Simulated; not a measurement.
# 2H-WSe2 bilayer, 2H (AA'): gap against displacement field D/eps0, fitted and tested on a withheld row

System: 2H-WSe2 bilayer, 2H (AA'), 4 Se and 2 W in the cell. Cell as run: a = 3.282, b = 3.282, c = 50.371 Å, angles 90.0, 90.0, 120.0°, 6 atoms. From the study “The 2H-WSe2 bilayer (2H stacking) between two gates”.

Method: plane-wave DFT, PBE-D3(BJ), built-in PAW (set soft_1); response to a displacement field between two gates; PAW set soft_1. The program's warnings: xc potential rough in thin density. Spin-orbit coupling is left out, which matters for the bands of elements this heavy.

The smaller of the gaps on the path and on the k-mesh, counted as 0 under 0.03 eV.

The table, with one value held back:

```csv
displacement field D/eps0 (V/nm),gap (eV)
-1.8095,1.2612
0,?
0.90476,1.2723
1.8095,1.2612
2.7143,1.2430
3.619,1.2184
```

**Question.** Choose a law, fit it, and give the withheld gap (displacement field D/eps0 = 0 V/nm).

**Law.** A field shifts band edges to first order where they sit on different layers and to second order through mixing, so the gap is fitted as a parabola in the field. In symbols, E_g = c0 + c1 D + c2 D², with gap in eV.

**Fit.** Least squares on 5 rows gives c0 = 1.27563, c1 = 9.5037e-6 and c2 = -0.0043875.

```csv
displacement field D/eps0 (V/nm),computed,fit,computed − fit
-1.8095,1.2612,1.26125,-0.00005
0.90476,1.2723,1.27205,0.00025
1.8095,1.2612,1.26128,-0.00008
2.7143,1.2430,1.24333,-0.00033
3.619,1.2184,1.21820,0.00020
```

The linear term is 9.5e-6 eV per V/nm and the quadratic one -0.00439 eV per (V/nm)².

**Prediction.** At displacement field D/eps0 = 0 V/nm the law predicts 1.27563 eV. The computed value is 1.2761 eV, 0.00047 above the prediction (under 0.1 % of it). The row lies between fitted rows, so this is an interpolation. The miss is 2.2 times the rms residual of the fit, 0.00021.

Measured cost of this study's runs, whether or not they are used above (PBE-D3(BJ), WSe2, 6 atoms, k-mesh 24×24×1, cutoff 420 eV), all on 4 threads of Arm Neoverse V2, shared host:

| run | runs | wall time |
| --- | --- | --- |
| SCF, bands and DOS | 3 | 78 to 81 s each |
| SCF and bands | 3 | 76 to 79 s each |

[Logs are printed without paths, hosts, clocks, repeated set-up lines and the standing remarks that a program may print on its own settings, such as how far it seeks lower states.]

[Hosts, paths, dates, database ids (printed as entryN), source tags and the programs' standing remarks are cut or masked in the printed files.]

[Maps of the electrostatic potential energy from the program leave out the sawtooth potential of an applied field or a dipole correction, so their vacuum need not be flat; planar profiles and work functions include it.]
